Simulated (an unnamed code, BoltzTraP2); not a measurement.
# Band extrema and thermoelectric coefficients of Na3SBr (invented, antiperovskite type), part 2 of 3

How do electrons and holes move in Na3SBr (invented, antiperovskite type)? Find the band edges, their curvature and the transport coefficients against doping.

unnamed code; DFT LDA, scalar-relativistic, plane waves, PAW.

So far, gap on the ground-state mesh (eV): step 2 (a first look on a coarse mesh) 1.94; step 3 (relaxing cell and atoms, k-mesh 6×6×6, smearing width 0.02 eV) 2.41. The relaxed cell has a = 5.099 Å (conventional setting).

**5. Tight relaxation**

The runs that follow take small differences, which need a base closer to rest than an ordinary relaxation gives.

Input file input.yaml:

```yaml
crystal:
  lattice:
    - [5.0988497261, 0.0, 0.0]
    - [0.0, 5.0988497261, 0.0]
    - [0.0, 0.0, 5.0988497261]
  atoms:
    - { symbol: Br, position: [0.0, 0.0, 0.0] }
    - { symbol: S, position: [0.5, 0.5, 0.5] }
    - { symbol: Na, position: [0.5, 0.5, 0.0] }
    - { symbol: Na, position: [0.5, 0.0, 0.5] }
    - { symbol: Na, position: [0.0, 0.5, 0.5] }
kpoints:
  mp_grid: { grid: [6, 6, 6] }
hamiltonian:
  xc: lda
scf:
  occupations: { method: fixed }
output:
  forces: true
  stress: true
  eigenvalues: true
  write_density: true
  write_potential: true
  elf: true
  volumetric_format: npy
relax:
  adjacent_minimum: "off"
  f_tol: 0.001
  max_steps: 60
  cell: { stress_tol: 0.01 }
```

Command:

```bash
$ dft run input.yaml --threads 4 --pin off --max-ram 9216MiB --backend cpu --events-out ev --progress --plain --runs-dir out
```

Numbers of over 12 decimals in the logs are rounded to 6 here.

Log:

```text
[...]
Crystal: 5 atoms, lattice volume = 132.561 Å³
Basis set: ecut = 420 eV, 2553 PW (Γ)
Bands: 25, of which v1, the nominal top of the filled ones, is band 20 counted from 1 (19 counted from 0)
Symmetry: 48 space group operations
[...]
k-points: 20 of 216
[...]
SCF iter   1: F=—  HF=-7968.999063 eV  |F-HF|=—  |Δ(HF+E_count)|=         —  Δρ=6.21e-3  dr2=3.56e-2  ethr=1.77e-3  ⟨swp⟩=5.1  Hψ=1890  notcnv=0  defer=52
[...]
SCF iter   7: F=-7968.977732 eV  HF=-7968.977732 eV  |F-HF|=5.16e-9  |Δ(HF+E_count)|=   5.65e-8  Δρ=2.67e-6  dr2=1.35e-8  ethr=2.50e-10  ⟨swp⟩=15.3  Hψ=3745  notcnv=0
SCF 1 converged in 7 iterations: F = -7968.977732 eV  dr2 = 1.35e-8
[...]
relax step   1: F+E_penalty+E_count = -7968.97773223 eV  Δ(F+E_penalty+E_count) = +0.000e0 eV  max|allowed force component| = 2.478e-28 eV/Å  Δτ_max = 0.0000 Å  P = -0.017 GPa  Ω = 132.561 Å³  (7 SCF iters, dr2 threshold 1.00e-7 eV, accepted)
Crystal: 5 atoms, lattice volume = 132.516 Å³
[...]
SCF iter   5: F=-7968.977738 eV  HF=-7968.977738 eV  |F-HF|=2.91e-11  |Δ(HF+E_count)|=  2.18e-11  Δρ=2.12e-7  dr2=6.46e-11  ethr=1.71e-12  ⟨swp⟩=8.8  Hψ=2942  notcnv=0
SCF 2 converged in 5 iterations: F = -7968.977738 eV  dr2 = 6.46e-11
relax step   2: F+E_penalty+E_count = -7968.97773803 eV  Δ(F+E_penalty+E_count) = -5.802e-6 eV  max|allowed force component| = 4.935e-30 eV/Å  Δτ_max = 0.0000 Å  P = -0.009 GPa  Ω = 132.516 Å³  energy of the carried Pulay correction = +2.258e-6 eV  (5 SCF iters, dr2 threshold 6.86e-10 eV, accepted)
[...]
SCF iter   8: F=-7968.977735 eV  HF=-7968.977735 eV  |F-HF|=4.55e-12  |Δ(HF+E_count)|=  9.09e-13  Δρ=1.93e-8  dr2=2.80e-13  ethr=1.00e-12  ⟨swp⟩=4.8  Hψ=1842  notcnv=0
SCF 3 converged in 8 iterations: F = -7968.977735 eV  dr2 = 2.80e-13
[...]
relax step   3: F+E_penalty+E_count = -7968.97773458 eV  Δ(F+E_penalty+E_count) = +3.449e-6 eV  max|allowed force component| = 7.198e-30 eV/Å  Δτ_max = 0.0000 Å  P = -0.009 GPa  Ω = 132.516 Å³  stress off target by 8.64e-3 GPa  SCF on the basis re-selected at this cell (its energy is not comparable with the rows above)  (8 SCF iters)
[...]
SCF converged after 8 iterations
Free energy (F): -7968.977735 eV
[...]
Internal energy: -7968.977735 eV  (E = F + TS)
E sigma→0 (E₀):  -7968.977735 eV
Fermi energy:    1.245300 eV
[...]
--- Stress (GPa, compression-positive) ---
       -0.008639       0.000000      -0.000000
        0.000000      -0.008639      -0.000000
       -0.000000      -0.000000      -0.008639
  P = ⅓ Tr σ = -0.0086 GPa (-0.086 kbar)
--- Band table (eV; the first three rows and the last of 20) ---
  k-point 0: bands = [... 16 lower, -0.1196, 1.2453, 1.2453, 1.2453, 3.6596, 6.2900, 6.2900, 9.2540, ... 1 higher]
  k-point 1: bands = [... 16 lower, -0.0768, 0.9429, 1.1931, 1.1931, 4.1338, 6.4424, 6.5772, 9.0431, ... 1 higher]
  k-point 2: bands = [... 16 lower, 0.0219, 0.4734, 1.0749, 1.0749, 5.1212, 6.8688, 6.8754, 8.8229, ... 1 higher]
  k-point 19: bands = [... 16 lower, -0.3057, 0.4200, 0.4200, 0.4200, 7.4471, 7.4471, 7.4471, 7.9955, ... 1 higher]
--- Relaxed structure (2 steps of the walk, 2 accepted, 1 SCFs on fresh bases) ---
[...]
cell:  # Å, volume = 132.5164 Å³
    - [5.098274, 0, 0]
    - [0, 5.098274, 0]
    - [0, 0, 5.098274]
  atoms:
    - { symbol: Br, position: [0, 0, 0] }
    - { symbol: S, position: [0.5, 0.5, 0.5] }
    - { symbol: Na, position: [0.5, 0.5, 0] }
    - { symbol: Na, position: [0.5, 0, 0.5] }
    - { symbol: Na, position: [0, 0.5, 0.5] }
```

Elapsed: 3.1 s, on 4 threads of Arm Neoverse V2, shared host; peak memory 0.42 GiB.

Little changed from the start: no atom moved by 0.005 Å and no cell edge by 0.1 %.

Numbers from this step:

```yaml
pressure: -0.008639 GPa
volume_per_atom: 26.50 Å³
```

Valence density in the ac plane at fractional y = 0.500, with atoms of S and Na within 0.2 Å of it. It is the smooth field of the valence electrons, not physical close to the nuclei.

Values in e/Å³, 13 rows by 14 columns, each cell a mean:
```
 0  0  0  0  0  1  8 12  4  0  0  0  0  0
 0  0  0  0  0  0  1  1  0  0  0  0  0  0
 0  0  0  0  0  0  0  0  0  0  0  0  0  0
 0  0  0  0  0  0  0  0  0  0  0  0  0  0
 1  0  0  0  0  1  1  1  1  0  0  0  0  1
12  4  0  0  0  1  1  1  1  1  0  0  1  8
17  6  1  0  1  1  1  0  1  1  0  0  2 12
 5  2  0  0  0  1  1  1  1  1  0  0  1  3
 0  0  0  0  0  0  1  1  1  0  0  0  0  0
 0  0  0  0  0  0  0  0  0  0  0  0  0  0
 0  0  0  0  0  0  0  0  0  0  0  0  0  0
 0  0  0  0  0  0  3  5  2  0  0  0  0  0
 0  0  0  0  0  2 12 17  6  1  0  0  0  0
```
Columns run along a (5.1 Å), rows up along c (5.1 Å). Atoms in or near the plane, at fractional coordinates: S at (0.50, 0.50), Na at (0.50, 0.00), Na at (0.00, 0.50).

ELF in the ac plane at fractional y = 0.500, with atoms of S and Na within 0.2 Å of it. It is the smooth field of the valence electrons, not physical close to the nuclei.

Values, 13 rows by 14 columns, each cell a mean:
```
0.01 0.01 0.01 0.01 0.09 0.49 0.54 0.44 0.58 0.29 0.02 0.01 0.01 0.01
0.01 0.01 0.02 0.03 0.03 0.12 0.34 0.40 0.24 0.05 0.03 0.03 0.02 0.01
0.01 0.01 0.05 0.18 0.25 0.21 0.16 0.15 0.18 0.24 0.24 0.11 0.03 0.01
0.06 0.02 0.06 0.37 0.68 0.76 0.79 0.79 0.78 0.74 0.57 0.19 0.02 0.04
0.54 0.31 0.06 0.38 0.79 0.86 0.84 0.82 0.86 0.84 0.66 0.15 0.13 0.46
0.44 0.56 0.18 0.33 0.81 0.82 0.46 0.25 0.67 0.85 0.66 0.13 0.39 0.54
0.27 0.54 0.22 0.32 0.82 0.79 0.24 0.05 0.55 0.85 0.65 0.13 0.44 0.44
0.59 0.50 0.11 0.35 0.81 0.85 0.72 0.62 0.80 0.85 0.66 0.13 0.27 0.59
0.28 0.11 0.05 0.39 0.75 0.83 0.86 0.86 0.85 0.81 0.63 0.18 0.04 0.20
0.01 0.01 0.06 0.30 0.51 0.54 0.51 0.50 0.52 0.54 0.44 0.17 0.02 0.01
0.01 0.01 0.04 0.08 0.07 0.05 0.10 0.12 0.07 0.06 0.08 0.06 0.02 0.01
0.01 0.01 0.02 0.01 0.04 0.31 0.56 0.56 0.49 0.15 0.02 0.01 0.01 0.01
0.01 0.01 0.01 0.01 0.13 0.55 0.44 0.27 0.57 0.37 0.03 0.01 0.01 0.01
```
Columns run along a (5.1 Å), rows up along c (5.1 Å). Atoms in or near the plane, at fractional coordinates: S at (0.50, 0.50), Na at (0.50, 0.00), Na at (0.00, 0.50).

Electrostatic potential energy in the ac plane at fractional y = 0.500, with atoms of S and Na within 0.2 Å of it. With pseudopotentials it is smooth inside the atoms' cores, unlike the true potential.

Ten even steps from '0' (-55 eV) to '9' (6 eV), each cell a mean:
```
99999610489999
99999876899999
99999999999999
99999999999999
68999855699987
04898533379971
02898434369960
26899633489984
89999987899998
99999999999999
99999988999999
99999843689999
99999600279999
```
Columns run along a (5.1 Å; values clipped at the 3rd and 97th percentile), rows up along c (5.1 Å). Atoms in or near the plane, at fractional coordinates: S at (0.50, 0.50), Na at (0.50, 0.00), Na at (0.00, 0.50).

**6. Bands over the whole zone**

A mesh of 10×10×10 points at fixed density shows where the extrema lie and feeds the interpolation.

Input file input.yaml:

```yaml
crystal:
  lattice:
    - [5.0982744851, 0.0, 0.0]
    - [0.0, 5.0982744851, 0.0]
    - [0.0, 0.0, 5.0982744851]
  atoms:
    - { symbol: Br, position: [0.0, 0.0, 0.0] }
    - { symbol: S, position: [0.5, 0.5, 0.5] }
    - { symbol: Na, position: [0.5, 0.5, 0.0] }
    - { symbol: Na, position: [0.5, 0.0, 0.5] }
    - { symbol: Na, position: [0.0, 0.5, 0.5] }
kpoints:
  mp_grid: { grid: [6, 6, 6] }
  band_path:
    path:
      - [[0.0, 0.0, 0.0], [0.0, 0.5, 0.0], [0.5, 0.5, 0.0], [0.0, 0.0, 0.0], [0.5, 0.5, 0.5], [0.0, 0.5, 0.0]]
      - [[0.5, 0.5, 0.5], [0.5, 0.5, 0.0]]
    npoints: 8
hamiltonian:
  xc: lda
scf:
  occupations: { method: gaussian, width: 0.01 }
  n_extra_bands: 11
output:
  eigenvalues: true
  boltztrap: { nscf_kmesh: [10, 10, 10] }
checkpoint:
  read: start.run
  write: ck
  compress: false
  write_wavefunctions: false
  write_every: 100000
```

Log:

```text
[...]
Crystal: 5 atoms, lattice volume = 132.516 Å³
Basis set: ecut = 420 eV, 2553 PW (Γ)
Bands: 31, of which v1, the nominal top of the filled ones, is band 20 counted from 1 (19 counted from 0)
Symmetry: 48 space group operations
[...]
k-points: 20 of 216
[...]
SCF iter   3: F=-7968.977735 eV  HF=-7968.977735 eV  |F-HF|=1.16e-9  |Δ(HF+E_count)|=   1.36e-9  Δρ=9.58e-7  dr2=1.19e-9  ethr=1.19e-11  ⟨swp⟩=1.0  Hψ=1363  notcnv=0
SCF 1 converged in 3 iterations: F = -7968.977735 eV  dr2 = 1.19e-9
[...]
NSCF: frozen V_eff on 50 k-points
[...]
SCF converged after 3 iterations
Free energy (F): -7968.977735 eV
[...]
Internal energy: -7968.977735 eV  (E = F + TS)
E sigma→0 (E₀):  -7968.977735 eV
Fermi energy:    2.452487 eV
[...]
--- Band table (eV; the first three rows and the last of 20) ---
  k-point 0: bands = [... 16 lower, -0.1196, 1.2453, 1.2453, 1.2453, 3.6596, 6.2900, 6.2900, 9.2540, ... 7 higher]
  k-point 1: bands = [... 16 lower, -0.0768, 0.9429, 1.1931, 1.1931, 4.1338, 6.4424, 6.5772, 9.0431, ... 7 higher]
  k-point 2: bands = [... 16 lower, 0.0219, 0.4734, 1.0749, 1.0749, 5.1212, 6.8688, 6.8754, 8.8229, ... 7 higher]
  k-point 19: bands = [... 16 lower, -0.3057, 0.4200, 0.4200, 0.4200, 7.4471, 7.4471, 7.4471, 7.9955, ... 7 higher]
```

Wall time 3.7 s (4 threads); peak memory 0.4 GiB.

Electronic bands along the path, in eV, zero at the Fermi level of the run; v1 is the highest filled band, c1 the lowest empty one:

```csv
point,v4,v3,v2,v1,c1,c2,c3,c4
Γ,-2.57,-1.21,-1.21,-1.21,1.21,3.84,3.84,6.80
halfway,-2.48,-1.76,-1.32,-1.32,2.15,4.17,4.35,6.45
X,-2.37,-2.18,-1.45,-1.45,3.54,3.99,4.81,5.96
halfway,-2.35,-1.68,-1.46,-1.42,3.31,3.92,5.13,5.71
M,-2.32,-1.44,-1.44,-1.40,2.98,3.69,5.28,5.28
halfway,-2.42,-1.79,-1.36,-1.34,2.62,4.27,4.87,5.83
Γ,-2.57,-1.21,-1.21,-1.21,1.21,3.84,3.84,6.80
halfway,-2.77,-1.57,-1.52,-1.52,3.17,4.86,4.86,4.91
R,-2.76,-2.03,-2.03,-2.03,5.00,5.00,5.00,5.54
halfway,-2.57,-1.75,-1.63,-1.43,3.71,4.30,4.82,5.35
X,-2.37,-2.18,-1.45,-1.45,3.54,3.99,4.81,5.96
jump to R,-2.76,-2.03,-2.03,-2.03,5.00,5.00,5.00,5.54
halfway,-2.56,-1.74,-1.69,-1.69,3.81,4.49,5.06,5.06
M,-2.32,-1.44,-1.44,-1.40,2.98,3.69,5.28,5.28
```

The path shows a direct gap of 2.41 eV (valence top at Γ, conduction bottom at Γ).

**7. Curvature at the band edges**

The curvature is taken from levels at small steps around each extremum, in 13 directions and at two step lengths.

input.yaml, the sections that differ from step 6:

```yaml
kpoints:
  mp_grid: { grid: [6, 6, 6] }
output:
  eigenvalues: true
  eigenstates:
    kpoints:
      - [0.0, 0.0, 0.0]
      - [0.006491325, 0.0, 0.0]
      - [0.0, 0.006491325, 0.0]
      - [0.0, 0.0, 0.006491325]
      - [0.00459006, 0.00459006, 0.0]
      - [0.00459006, -0.00459006, 0.0]
      - [0.00459006, 0.0, 0.00459006]
      - [0.00459006, 0.0, -0.00459006]
      [... 151 more points cut here ...]
# crystal, hamiltonian, scf, checkpoint: as in step 6
```

Log:

```text
[...]
Crystal: 5 atoms, lattice volume = 132.516 Å³
Basis set: ecut = 420 eV, 2553 PW (Γ)
Bands: 31, of which v1, the nominal top of the filled ones, is band 20 counted from 1 (19 counted from 0)
Symmetry: 48 space group operations
[...]
k-points: 20 of 216
[...]
SCF iter   3: F=-7968.977735 eV  HF=-7968.977735 eV  |F-HF|=1.16e-9  |Δ(HF+E_count)|=   1.36e-9  Δρ=9.58e-7  dr2=1.19e-9  ethr=1.19e-11  ⟨swp⟩=1.0  Hψ=1363  notcnv=0
SCF 1 converged in 3 iterations: F = -7968.977735 eV  dr2 = 1.19e-9
[...]
SCF converged after 3 iterations
Free energy (F): -7968.977735 eV
[...]
Internal energy: -7968.977735 eV  (E = F + TS)
E sigma→0 (E₀):  -7968.977735 eV
Fermi energy:    2.452487 eV
[...]
--- Band table (eV; the first three rows and the last of 20) ---
  k-point 0: bands = [... 16 lower, -0.1196, 1.2453, 1.2453, 1.2453, 3.6596, 6.2900, 6.2900, 9.2540, ... 7 higher]
  k-point 1: bands = [... 16 lower, -0.0768, 0.9429, 1.1931, 1.1931, 4.1338, 6.4424, 6.5772, 9.0431, ... 7 higher]
  k-point 2: bands = [... 16 lower, 0.0219, 0.4734, 1.0749, 1.0749, 5.1212, 6.8688, 6.8754, 8.8229, ... 7 higher]
  k-point 19: bands = [... 16 lower, -0.3057, 0.4200, 0.4200, 0.4200, 7.4471, 7.4471, 7.4471, 7.9955, ... 7 higher]
```

It took 6 s on 4 threads; peak memory 0.55 GiB.

Numbers from this step:

```
gap                             : 2.414 eV
least direct gap at the extrema : 2.414 eV
```

Principal masses from central differences at 0.008 and 0.03 1/Å; none where several bands meet, where no mass tensor could be fitted or where the gap at the point is too small for a parabola. Band extrema:

```csv
band,point,k1,k2,k3,valleys in the zone,degeneracy,E - E_VBM (eV),direct gap there (eV),m1 (m_e),m2 (m_e),m3 (m_e),DOS mass of one valley (m_e),conductivity mass (m_e),non-parabolicity (1/eV)
conduction,Γ,0,0,0,1,1,2.414,2.414,0.293,0.293,0.293,0.293,0.293,-
valence,Γ,0,0,0,1,3,0,2.414,-,-,-,-,-,-
valence,M,0,-0.5,-0.5,3,1,-0.1883,4.379,0.804,12.3,12.3,4.95,2.13,-
```

Cartesian directions of the cell. Directional masses, by row:

```csv
band,point,branch from the edge,offset from the edge (eV),m along 100 (m_e),m along 010 (m_e),m along 001 (m_e),m along 110 (m_e),m along 101 (m_e),m along 011 (m_e),m along 111 (m_e)
conduction,Γ,1,0,0.293,0.293,0.293,0.293,0.293,0.293,0.293
valence,Γ,1,0,2.91,2.91,2.91,3.81,3.81,3.81,3.45
valence,Γ,2,0,2.91,2.91,2.91,2.91,2.91,2.91,3.45
valence,Γ,3,0,0.425,0.425,0.425,0.411,0.411,0.411,0.407
valence,M,1,0,0.791,11.2,11.2,1.53,1.53,11.3,2.16
valence,M,2,0.0446,1.32,10.2,10.2,2.22,2.22,-,6.95
valence,M,3,0.0446,1.32,1.42,1.42,1.37,1.37,1.04,1.1
```

The band alignment (eV, zero at the valence-band maximum):

```csv
,energy (eV)
conduction Γ,2.41
valence Γ,0.00
valence Γ,0.00
valence Γ,0.00
valence M,-0.19
valence M,-0.23
valence M,-0.23
```

The refined gap is 2.414 eV, within a few meV of the value on the ground-state mesh. The valence top is threefold here, which spin–orbit coupling would split.

(Continued in part 3 of 3.)

[Launcher and loader lines and one remark on files are left out of these logs.]

[Logs are printed without paths, hosts, clocks, repeated set-up lines and the standing remarks that a program may print on its own settings, such as how far it seeks lower states.]

[Hosts, paths, dates, database ids (printed as entryN), source tags and the programs' standing remarks are cut or masked in the printed files.]
